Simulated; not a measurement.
**BaH2 (model cell, started as rutile): a soft mode frozen in**

Wanted: the energy along a soft mode of BaH2 (model cell, started as rutile) and the structure at the end.

Main program and level: unnamed code; DFT PBEsol, scalar-relativistic, plane waves, PAW.

The structure was built from a prototype and need not be the compound's stable phase.

### Step 1. Starting point

Symmetry: P4_2/mnm, No. 136, tetragonal system. Conventional cell: a = 5.768 Å, b = 5.768 Å, c = 4.349 Å, α = 90.00°, β = 90.00°, γ = 90.00°. Nearest to Ba lie 6 H at 2.60 to 2.63 Å. H has 3 Ba at 2.60 to 2.63 Å nearest. Farther neighbours are not listed.

### Step 2. Phonons on a q mesh

The cell comes from relaxations at this level that are not shown. The mesh has a single point along some directions, so zone-edge points there are not solved. Linear response on a 1×1×2 q mesh gives force constants as far as a supercell of that size would.

input.yaml reads:

```yaml
crystal:
  lattice:
    - [5.7680838201, 0.0, 0.0]
    - [0.0, 5.7680838201, 0.0]
    - [0.0, 0.0, 4.3488321063]
  atoms:
    - { symbol: Ba, position: [0.0, 0.0, 0.0] }
    - { symbol: Ba, position: [0.5, 0.5, 0.5] }
    - { symbol: H, position: [0.318651767, 0.318651767, 0.0] }
    - { symbol: H, position: [0.681348233, 0.681348233, 0.0] }
    - { symbol: H, position: [0.818651767, 0.181348233, 0.5] }
    - { symbol: H, position: [0.181348233, 0.818651767, 0.5] }
kpoints:
  mp_grid: { grid: [4, 4, 6] }
hamiltonian:
  xc: pbesol
scf:
  occupations: { method: fixed }
output:
  eigenvalues: true
phonons:
  method: dfpt
  dielectric: true
  rigid_motions: translations
  raman: true
  qmesh: [1, 1, 2]
  temperatures: { t_max: 1000, t_step: 50 }
  qpath:
    path:
      - [[0.0, 0.0, 0.0], [0.0, 0.5, 0.0], [0.5, 0.5, 0.0], [0.0, 0.0, 0.0], [0.0, 0.0, 0.5], [0.0, 0.5, 0.5], [0.5, 0.5, 0.5], [0.0, 0.0, 0.5]]
      - [[0.0, 0.5, 0.0], [0.0, 0.5, 0.5]]
      - [[0.5, 0.5, 0.0], [0.5, 0.5, 0.5]]
    npoints: 10
```

Launch:

```bash
> dft run input.yaml --threads 8 --pin off --max-ram 14336MiB --backend cpu --events-out ev --progress --plain --runs-dir out
```

Numbers of over 12 decimals in the logs are rounded to 6 here.

Output:

```text
Warning: phonons: the dynamical matrix that this run interpolates holds no multipole term above the dipole-dipole one, and a site of this crystal is no centre of inversion, so its interpolated transverse optical and acoustic branches and sound speeds can stay off near Gamma, and the density of states and the thermodynamics with them. What a run solves at a wave vector of phonons.qpoints, Gamma apart, where the deck admits one, is free of this, and under fd what a larger phonons.supercell samples
Engine: dft, aarch64-unknown-linux-gnu
Pseudopotentials: kind: paw
Pseudopotential: Ba, paw, valence charge 10, recommended cutoff 420 eV (normal), Ba.paw
Pseudopotential: H, paw, valence charge 1, recommended cutoff 420 eV (normal), H.paw
Functional definition: PBEsol
  exchange = pbesol_x
  correlation = pbesol_c
Crystal: 6 atoms, lattice volume = 144.689 Å³
Basis set: ecut = 420 eV, 2835 PW (Γ), exchange–correlation on 80×80×60 points (8 copies of the dense FFT grid, shifted against one another)
Bands: 18, of which v1, the nominal top of the filled ones, is band 12 counted from 1 (11 counted from 0)
Symmetry: 16 space group operations
k-points: 52 of 96 (irreducible under 1 space group operation, time reversal used)
Non-local potential: Ba, projectors of the file, l = 0: 3, l = 1: 2, l = 2: 2, l = 3: 2
Non-local potential: H, projectors of the file, l = 0: 2, l = 1: 1
PAW form: soft (Blöchl's): semilocal exchange-correlation on the pseudo side does not see the compensation charge
PAW frozen core: Ba, regenerated for the run's functional, and the local potential with it (the file was generated under x = pbe(κ = 0.804, μ = 0.219515), c = pbe(β = 0.066725))
PAW one-centre angular grid: Ba, 194 points (default); XC on 64 Gauss nodes
PAW one-centre angular grid: H, 110 points (default); XC on 64 Gauss nodes
Initial density: superposition of atomic densities (neutral atoms: chi_scale 0, normalization atom), corrected by the library's trained network
Initial wavefunctions: pseudopotential atomic-orbital guess
Functional: x = pbesol(κ = 0.804, μ = 0.123457), c = pbesol(β = 0.046)
SCF iter   1: F=—  HF=-11789.781606 eV  |F-HF|=—  |Δ(HF+E_count)|=         —  Δρ=3.68e-3  dr2=1.77e-2  ethr=1.77e-3  ⟨swp⟩=5.0  Hψ=4532  notcnv=0  defer=192
preconditioner: auto → Resta (q_TF=auto, 2.022 Å⁻¹)  ε∞=2.5  [insulator: Δε(μ)=1.592 eV  Ē_g=11.442 eV  n_scr=18 (ndim 8)  ℏωp=13.8 eV  f_vac=0.000  ε∞_Penn≈2.5]
SCF iter   2: F=—  HF=-11789.777428 eV  |F-HF|=—  |Δ(HF+E_count)|=   4.18e-3  Δρ=1.47e-3  dr2=3.17e-3  ethr=7.35e-5  ⟨swp⟩=2.8  Hψ=1874  notcnv=0  defer=208
SCF iter   3: F=—  HF=-11789.777201 eV  |F-HF|=—  |Δ(HF+E_count)|=   2.27e-4  Δρ=2.06e-4  dr2=1.16e-4  ethr=1.32e-5  ⟨swp⟩=2.2  Hψ=1173  notcnv=0  defer=208
SCF iter   4: F=—  HF=-11789.777283 eV  |F-HF|=—  |Δ(HF+E_count)|=   8.25e-5  Δρ=5.16e-5  dr2=4.20e-6  ethr=4.82e-7  ⟨swp⟩=2.4  Hψ=1392  notcnv=0  defer=206
SCF iter   5: F=—  HF=-11789.777287 eV  |F-HF|=—  |Δ(HF+E_count)|=   3.63e-6  Δρ=1.42e-5  dr2=3.57e-7  ethr=1.75e-8  ⟨swp⟩=3.0  Hψ=1494  notcnv=0  defer=125
SCF iter   6: F=—  HF=-11789.777288 eV  |F-HF|=—  |Δ(HF+E_count)|=   9.53e-7  Δρ=2.40e-6  dr2=1.22e-8  ethr=1.49e-9  ⟨swp⟩=2.9  Hψ=1348  notcnv=0  defer=116
SCF iter   7: F=—  HF=-11789.777288 eV  |F-HF|=—  |Δ(HF+E_count)|=   3.03e-8  Δρ=5.55e-7  dr2=3.81e-10  ethr=5.08e-11  ⟨swp⟩=2.7  Hψ=1309  notcnv=0  defer=116
SCF iter   8: F=-11789.777288 eV  HF=-11789.777288 eV  |F-HF|=5.46e-12  |Δ(HF+E_count)|=  7.11e-10  Δρ=7.99e-8  dr2=7.04e-12  ethr=1.00e-12  ⟨swp⟩=13.1  Hψ=7464  notcnv=0
SCF 1 converged in 8 iterations: F = -11789.777288 eV  dr2 = 7.04e-12
  greatest PAW one-centre occupation: 0.956 electrons in one spin orbital (limit 2), on the Ba atom at site 1 (counted from 0), in its partial waves of l = 0
DFPT response loops at Γ: preconditioner auto → Resta (q_TF=auto, 2.022 Å⁻¹)  ε∞=6.0 (no band partly filled); β = 1.00, the filter's whole step (`scf.mixing.beta` (0.50) is not read by the response loops at its default; to damp them type it under 1.00, their step now; it binds the ground state too); Broyden in place of MSR1
── the response to a field inside a basis, on 6×6×8 k-points: an SCF that follows is theirs, and a resumed run solves both again ──
Bands: 13, of which v1, the nominal top of the filled ones, is band 12 counted from 1 (11 counted from 0)
k-points: 24 of 288
Initial density: handed on by an earlier stage of this run
Initial wavefunctions: pseudopotential atomic-orbital guess (no wavefunctions were taken with the density)
Eigensolver: Dense (24 Hₖ)
SCF iter   1: F=—  HF=-11789.775867 eV  |F-HF|=—  |Δ(HF+E_count)|=         —  Δρ=1.47e-4  dr2=7.45e-6  ethr=1.00e-1
preconditioner: auto → Resta (q_TF=auto, 2.022 Å⁻¹)  ε∞=2.9  [insulator: Δε(μ)=1.894 eV  Ē_g=10.034 eV  n_scr=18 (ndim 8)  ℏωp=13.8 eV  f_vac=0.000  ε∞_Penn≈2.9]
SCF iter   2: F=—  HF=-11789.775872 eV  |F-HF|=—  |Δ(HF+E_count)|=   4.81e-6  Δρ=7.43e-5  dr2=1.86e-6  ethr=3.10e-8
SCF iter   3: F=—  HF=-11789.775875 eV  |F-HF|=—  |Δ(HF+E_count)|=   2.25e-6  Δρ=6.51e-6  dr2=4.37e-8  ethr=7.77e-9
SCF iter   4: F=—  HF=-11789.775875 eV  |F-HF|=—  |Δ(HF+E_count)|=   3.79e-8  Δρ=7.32e-7  dr2=1.15e-9  ethr=1.82e-10
SCF iter   5: F=-11789.775875 eV  HF=-11789.775875 eV  |F-HF|=9.09e-11  |Δ(HF+E_count)|=   2.18e-9  Δρ=1.39e-7  dr2=5.62e-11  ethr=4.77e-12
SCF 1 converged in 5 iterations: F = -11789.775875 eV  dr2 = 5.62e-11
DFPT response loops at Γ: preconditioner auto → Resta (q_TF=auto, 2.022 Å⁻¹)  ε∞=5.6 (no band partly filled); β = 1.00, the filter's whole step (`scf.mixing.beta` (0.50) is not read by the response loops at its default; to damp them type it under 1.00, their step now; it binds the ground state too); Broyden in place of MSR1
DFPT response loops at Γ: mixed as the last ones told, above
WARN: field response: ε∞ stands inside a basis, on 6×6×8 points; the force constants stand on the 4×4×6 k-mesh, whose period is 13.55 times the interband length at k = (0.0000, 0.0000, 0.0000), direct gap 1.655 eV, under 14: take them and everything formed from them as unconverged, and compare with a denser kpoints.mp_grid
NSCF: frozen V_eff on 24 k-points
NSCF: frozen V_eff on 80 k-points
DFPT response loops at q = (0, 0, -0.5) (fractional): preconditioner auto → Resta (q_TF=auto, 2.022 Å⁻¹)  ε∞=6.0 (no band partly filled); β = 1.00, the filter's whole step (`scf.mixing.beta` (0.50) is not read by the response loops at its default; to damp them type it under 1.00, their step now; it binds the ground state too); Broyden in place of MSR1
SCF converged after 8 iterations
Free energy (F): -11789.777288 eV
[...]
Γ frequencies (cm⁻¹): -187.34 -187.34 -140.86 0.00 0.00 0.00 60.85 115.21 115.21 518.37 617.61 673.55 762.53 762.53 781.97 781.97 924.62 1028.88
  ε∞ (high-frequency dielectric tensor):
        3.416648     0.000000     0.000000
        0.000000     3.416648     0.000000
        0.000000     0.000000     3.702893
  softest optical mode at Γ: -187.34 cm⁻¹; the repairs (sum rule, projections) moved no ω² at Γ by more than (1.60 cm⁻¹)²
  Born effective charges Z* (e; rows j = field, columns β = displacement):
    site 0:
         2.12463    0.02960    0.00000
         0.02960    2.12463    0.00000
         0.00000    0.00000    2.40475
    site 1:
         2.12463   -0.02960    0.00000
        -0.02960    2.12463    0.00000
         0.00000    0.00000    2.40475
    site 2:
        -1.06231   -0.18336    0.00000
        -0.18336   -1.06231    0.00000
         0.00000    0.00000   -1.20238
    site 3:
        -1.06231   -0.18336    0.00000
        -0.18336   -1.06231    0.00000
         0.00000    0.00000   -1.20238
    site 4:
        -1.06231    0.18336    0.00000
         0.18336   -1.06231    0.00000
         0.00000    0.00000   -1.20238
    site 5:
        -1.06231    0.18336    0.00000
         0.18336   -1.06231    0.00000
         0.00000    0.00000   -1.20238
  Z* charge neutrality: 2.279e-4 e pre-enforcement
  solved inside a basis spanned on kpoints, on 6×6×8 k-points: ε∞ is read to err by 1.1e-2, Z* by 1.1e-2 e (field_mesh: kpoints solves on kpoints); Z* is corrected for what the basis lacks
  Raman tensors (in the event stream and the table raman_tensors.tsv): an entry may err by 5.5e-2 Å², one of the second-order susceptibility by 1.4e-19 pm/V (basis, points and sum rule); their sum over the sites missed zero by 6.661e-16 Å² ahead of its enforcement
  optical modes at Γ without the LO–TO term, one row a degenerate level:
      ω (cm⁻¹)  modes    IR ((D/Å)²/amu)  static Raman (Å⁴/amu)  depolarisation
       -187.34      2            75.3249                 0.0000               —
       -140.86      1             0.0000                 6.4786           0.750
         60.85      1             0.0000                 0.0000               —
        115.21      2             9.2918                 0.0000               —
        518.37      1             0.0000                 0.0000               —
        617.61      1           134.2986                 0.0000               —
        673.55      1             0.0000                 0.0000               —
        762.53      2           131.2055                 0.0000               —
        781.97      2             0.0000               237.2996           0.750
        924.62      1             0.0000               167.7458           0.692
       1028.88      1             0.0000                95.2912           0.750
  optical modes at Γ + LO–TO along q̂ = [1.0000, 0.0000, 0.0000]:
      ω (cm⁻¹)  modes    IR ((D/Å)²/amu)  static Raman (Å⁴/amu)  depolarisation
       -187.34      1            37.6624                 0.0000               —
       -140.86      1             0.0000                 6.4786           0.750
         60.85      1             0.0000                 0.0000               —
         73.08      1             0.5534                 0.0000               —
        115.21      1             4.6459                 0.0000               —
        298.26      1            15.2236                 0.0000               —
        518.37      1             0.0000                 0.0000               —
        617.61      1           134.2986                 0.0000               —
        673.55      1             0.0000                 0.0000               —
        762.53      1            65.6028                 0.0000               —
        781.97      2             0.0000               237.2996           0.750
        924.62      1             0.0000               167.7458           0.692
        964.84      1            92.1341                 0.0000               —
       1028.88      1             0.0000                95.2912           0.750
  optical modes at Γ + LO–TO along q̂ = [0.0000, 1.0000, 0.0000]:
      ω (cm⁻¹)  modes    IR ((D/Å)²/amu)  static Raman (Å⁴/amu)  depolarisation
       -187.34      1            37.6624                 0.0000               —
       -140.86      1             0.0000                 6.4786           0.750
         60.85      1             0.0000                 0.0000               —
         73.08      1             0.5534                 0.0000               —
        115.21      1             4.6459                 0.0000               —
        298.26      1            15.2236                 0.0000               —
        518.37      1             0.0000                 0.0000               —
        617.61      1           134.2986                 0.0000               —
        673.55      1             0.0000                 0.0000               —
        762.53      1            65.6028                 0.0000               —
        781.97      2             0.0000               237.2996           0.750
        924.62      1             0.0000               167.7458           0.692
        964.84      1            92.1341                 0.0000               —
       1028.88      1             0.0000                95.2912           0.750
  optical modes at Γ + LO–TO along q̂ = [0.0000, 0.0000, 1.0000]:
      ω (cm⁻¹)  modes    IR ((D/Å)²/amu)  static Raman (Å⁴/amu)  depolarisation
       -187.34      2            75.3249                 0.0000               —
       -140.86      1             0.0000                 6.4786           0.750
         60.85      1             0.0000                 0.0000               —
        115.21      2             9.2918                 0.0000               —
        518.37      1             0.0000                 0.0000               —
        673.55      1             0.0000                 0.0000               —
        762.53      2           131.2055                 0.0000               —
        781.97      2             0.0000               237.2996           0.750
        924.62      1             0.0000               167.7458           0.692
        957.12      1           134.2986                 0.0000               —
       1028.88      1             0.0000                95.2912           0.750
--- Phonons (arbitrary-q DFPT): 2 irreducible q on the 1×1×2 mesh ---
  q = [0.0000, 0.0000, 0.0000] (star 1, of the zone-centre solve; hermiticity 1.63e-7, symmetrization 6.22e-8): -187.34 -187.34 -140.86 -0.00 -0.00 0.00 60.85 115.21 115.21 518.37 617.61 673.55 762.53 762.53 781.97 781.97 924.62 1028.88
  q = [0.0000, 0.0000, -0.5000] (star 1, 4 solved perturbations in 136 linear systems a pass and spin channel, the states on 40 of 96 k-point pairs; hermiticity 4.53e-8, symmetrization 3.13e-14): -101.51 -101.51 61.73 61.73 112.88 112.88 174.93 174.93 275.92 275.92 689.99 689.99 807.14 807.14 856.56 856.56 957.58 957.58
  sum rule: each row above includes the acoustic sum rule's correction from the zone centre's row sums; it moved no ω² by more than (0.91 cm⁻¹)²
  mesh force constants: q→R imaginary residual 0.00e0; ASR residual 6.312e-5 → 0.000e0 eV/Å²; symmetrization residual 1.554e-15 eV/Å²
  interpolated dispersion: 94 rows × 18 modes
  density of states and harmonic sums: on the 11×11×14 q-mesh, interpolated from the force constants of a 1×1×2 supercell (with the dipole–dipole term)
  largest difference from the sums on the solved wave vectors: F 5.11e-1 eV, S 7.14e-4 and C_V 1.97e-4 eV/K
  zero-point energy: 0.481672 eV/cell   skipped modes (ω ≤ 0): 295, of them read as no rigid motion or as one in doubt: 292 (1.683e0 modes/cell left out, lowest -199.77 cm⁻¹)   left out of the sums: 9.36e-2 of the cell's modes: C_V's classical limit lies that fraction below 3 k_B per atom; for a crystal, a wire or a layer, F and S can be off by more, and a phonons.interpolated_qmesh denser along its periods is the remedy for the sampling
[key lines of the parts left out:]
Fermi energy:    3.038740 eV
```

Elapsed: 64 s, on 8 threads of Arm Neoverse V2, shared host; peak memory 2 GiB.

This step gave:

* gap on the k-mesh: 1.655 eV
* volume per atom: 24.11 Å³
* sum-rule residual before enforcement: 6.31e-5 eV/Å²
* miss of the charge sum rule: 2.28e-4 e
* estimated error of the dielectric tensor: 0.01087
* estimated error of the Born charges: 0.01079 e
* point group: 4/mmm
* highest optical mode at the zone centre (no LO-TO term): 1029 cm⁻¹
* lowest optical zone-centre mode: -187.3 cm⁻¹
* mean high-frequency dielectric constant: 3.512
* largest Born charge (third of the trace): 2.218 e
* top of the zone-centre spectrum with the field: 1029 cm⁻¹
* lowest mode on the q mesh (acoustic modes at Γ apart): -187.3 cm⁻¹
* highest frequency at a solved wavevector (no LO-TO term at Γ): 1029 cm⁻¹

Frequencies (cm⁻¹) solved at each irreducible wavevector; negative means imaginary. Frequencies by wavevector, by row:

```
q in reciprocal lattice units  star  mode 1  mode 2  mode 3  mode 4  mode 16  mode 17  mode 18
                        0 0 0     1  -187.3  -187.3  -140.9       0      782    924.6     1029
                     0 0 -0.5     1  -101.5  -101.5    61.7    61.7    856.6    957.6    957.6
```

Symmetry leaves 2 wavevectors to solve. The lowest mode among them, the acoustic zeros apart, lies at Γ and is imaginary, 187.3i cm⁻¹, so the energy falls along it.

The log warns of the k mesh: “the force constants stand on the 4×4×6 k-mesh, whose period is 13.55 times the interband length at k = (0.0000, 0.0000, 0.0000), direct gap 1.655 eV, under 14: take them and everything formed from them as unconverged”.

### Step 3. The mode frozen in, largest atomic shift 0 Å

The mode followed lies at Γ with frequency 187.3i cm⁻¹ and is 2-fold degenerate, the softest among the wavevectors solved. At small amplitude the distorted cell has space group no. 6 by a symmetry search on the positions. The undistorted cell that holds it gives the zero of energy on the same k mesh.

input.yaml, the sections that differ from step 2:

```yaml
scf:
  occupations: { method: gaussian, width: 0.02 }
output:
  forces: true
  stress: true
  eigenvalues: true
# crystal, kpoints, hamiltonian: as in step 2
# phonons: removed
```

Output:

```text
[...]
Crystal: 6 atoms, lattice volume = 144.689 Å³
Basis set: ecut = 420 eV, 2835 PW (Γ), exchange–correlation on 80×80×60 points (8 copies of the dense FFT grid, shifted against one another)
Bands: 18, of which v1, the nominal top of the filled ones, is band 12 counted from 1 (11 counted from 0)
Symmetry: 16 space group operations
[...]
k-points: 24 of 96
[...]
k-point 0: bands = [... 8 lower, 0.0849, 1.1983, 3.0387, 3.0387, 4.6940, 5.6142, 6.5164, 7.5835, ... 1 higher]
  k-point 1: bands = [... 8 lower, 0.4149, 1.4584, 2.7347, 2.7347, 4.8871, 5.8916, 6.8636, 7.1834, ... 1 higher]
  k-point 2: bands = [... 8 lower, 1.1822, 1.9082, 2.2315, 2.2315, 5.4570, 6.3760, 6.5307, 6.5307, ... 1 higher]
  k-point 23: bands = [... 8 lower, 1.7848, 1.7848, 2.2088, 2.2088, 5.4614, 5.4614, 7.1222, 7.1222, ... 1 higher]
[key lines of the parts left out:]
SCF converged after 6 iterations
Free energy (F): -11789.777288 eV
Fermi energy:    3.866437 eV
P = ⅓ Tr σ = -0.0030 GPa (-0.030 kbar)
```

Elapsed: 0.65 s, on 8 threads; peak memory 0.49 GiB; 3.7 s of CPU time.

This step gave:

```yaml
pressure: -0.003039 GPa
energy_from_the_undistorted_cell: 0 meV/atom
```

At this level the gap is 1.66 eV on the k-mesh of the self-consistent run, which can miss the band edges.

(Continued in part 2 of 3.)

[Logs are printed without paths, hosts, clocks, repeated set-up lines and the standing remarks that a program may print on its own settings, such as how far it seeks lower states.]

[Hosts, paths, dates, database ids (printed as entryN), source tags and the programs' standing remarks are cut or masked in the printed files.]
